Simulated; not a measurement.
# Calculated records

```cif
data_re7au
_symmetry_space_group_name_H-M 'P 1'
_symmetry_Int_Tables_number 1
_cell_length_a 5.5200
_cell_length_b 2.7600
_cell_length_c 23.9861
_cell_angle_alpha 90.000
_cell_angle_beta 90.000
_cell_angle_gamma 60.000
_cell_volume 316.47
loop_
_atom_site_label
_atom_site_type_symbol
_atom_site_fract_x
_atom_site_fract_y
_atom_site_fract_z
_atom_site_occupancy
Re1 Re 0.33333 0.66667 0.35437 1
Re2 Re 0.83333 0.66667 0.35437 1
Re3 Re 0.00000 0.00000 0.44729 1
Re4 Re 0.50000 0.00000 0.44729 1
Re5 Re 0.33690 0.66303 0.53982 1
Re6 Re 0.82963 0.67020 0.54023 1
Re7 Re 0.00432 0.99602 0.62576 1
Au8 Au 0.50225 0.99762 0.64058 1
_calc_subject 'Simulated STM of Re(0001)-(2x1)-Au surface alloy'
_calc_method 'plane-wave DFT, PBE-D3(BJ), built-in PAW; Tersoff-Hamann images (and 1 further level or step)'
_calc_program 'unnamed code'
_calc_settings_of_one_run 'cutoff 420 eV, 12×24×1 k-mesh, Fermi-Dirac occupations, smearing width 0.05 eV, surface Re(0001)-(2x1)-Au surface alloy, biases (-0.2, -0.7, -1.5, 0.2, 0.7, 1.5) V, heights (2.5, 4) Å'
_calc_cost '4 runs, 3.9 min in all on 4 threads of Arm Neoverse V2, shared host (the runs of this entry)'
_calc_notes 'The program’s warnings: published levels not confirmed and xc potential rough in thin density. The in-plane cell was held at the value typed in, not relaxed. Spin-orbit coupling is left out, which matters for the bands of elements this heavy.'
_calc_work_function '5.05 eV'
_calc_filled_states_sample_bias_minus_0p2_v_setpoint_the_mean_density_at_2p5_a 'corrugation 0.48 Å, highest over Au'
_calc_filled_states_sample_bias_minus_0p2_v_setpoint_the_mean_density_at_4_a 'corrugation 0.25 Å, highest over Au'
_calc_filled_states_sample_bias_minus_0p7_v_setpoint_the_mean_density_at_2p5_a 'corrugation 0.44 Å, highest over Au'
_calc_filled_states_sample_bias_minus_0p7_v_setpoint_the_mean_density_at_4_a 'corrugation 0.23 Å, highest over Au'
_calc_filled_states_sample_bias_minus_1p5_v_setpoint_the_mean_density_at_2p5_a 'corrugation 0.39 Å, highest over Au'
_calc_filled_states_sample_bias_minus_1p5_v_setpoint_the_mean_density_at_4_a 'corrugation 0.22 Å, highest over Au'
_calc_empty_states_sample_bias_plus_0p2_v_setpoint_the_mean_density_at_2p5_a 'corrugation 0.38 Å, highest over Au'
_calc_empty_states_sample_bias_plus_0p2_v_setpoint_the_mean_density_at_4_a 'corrugation 0.16 Å, highest over Au'
_calc_empty_states_sample_bias_plus_0p7_v_setpoint_the_mean_density_at_2p5_a 'corrugation 0.23 Å, highest over Au'
_calc_empty_states_sample_bias_plus_0p7_v_setpoint_the_mean_density_at_4_a 'corrugation 0.069 Å, highest over Au'
_calc_empty_states_sample_bias_plus_1p5_v_setpoint_the_mean_density_at_2p5_a 'corrugation 0.48 Å, highest over Re'
_calc_empty_states_sample_bias_plus_1p5_v_setpoint_the_mean_density_at_4_a 'corrugation 0.27 Å, highest over Re'
```

[Logs are printed without paths, hosts, clocks, repeated set-up lines and the standing remarks that a program may print on its own settings, such as how far it seeks lower states.]

[Hosts, paths, dates, database ids (printed as entryN), source tags and the programs' standing remarks are cut or masked in the printed files.]
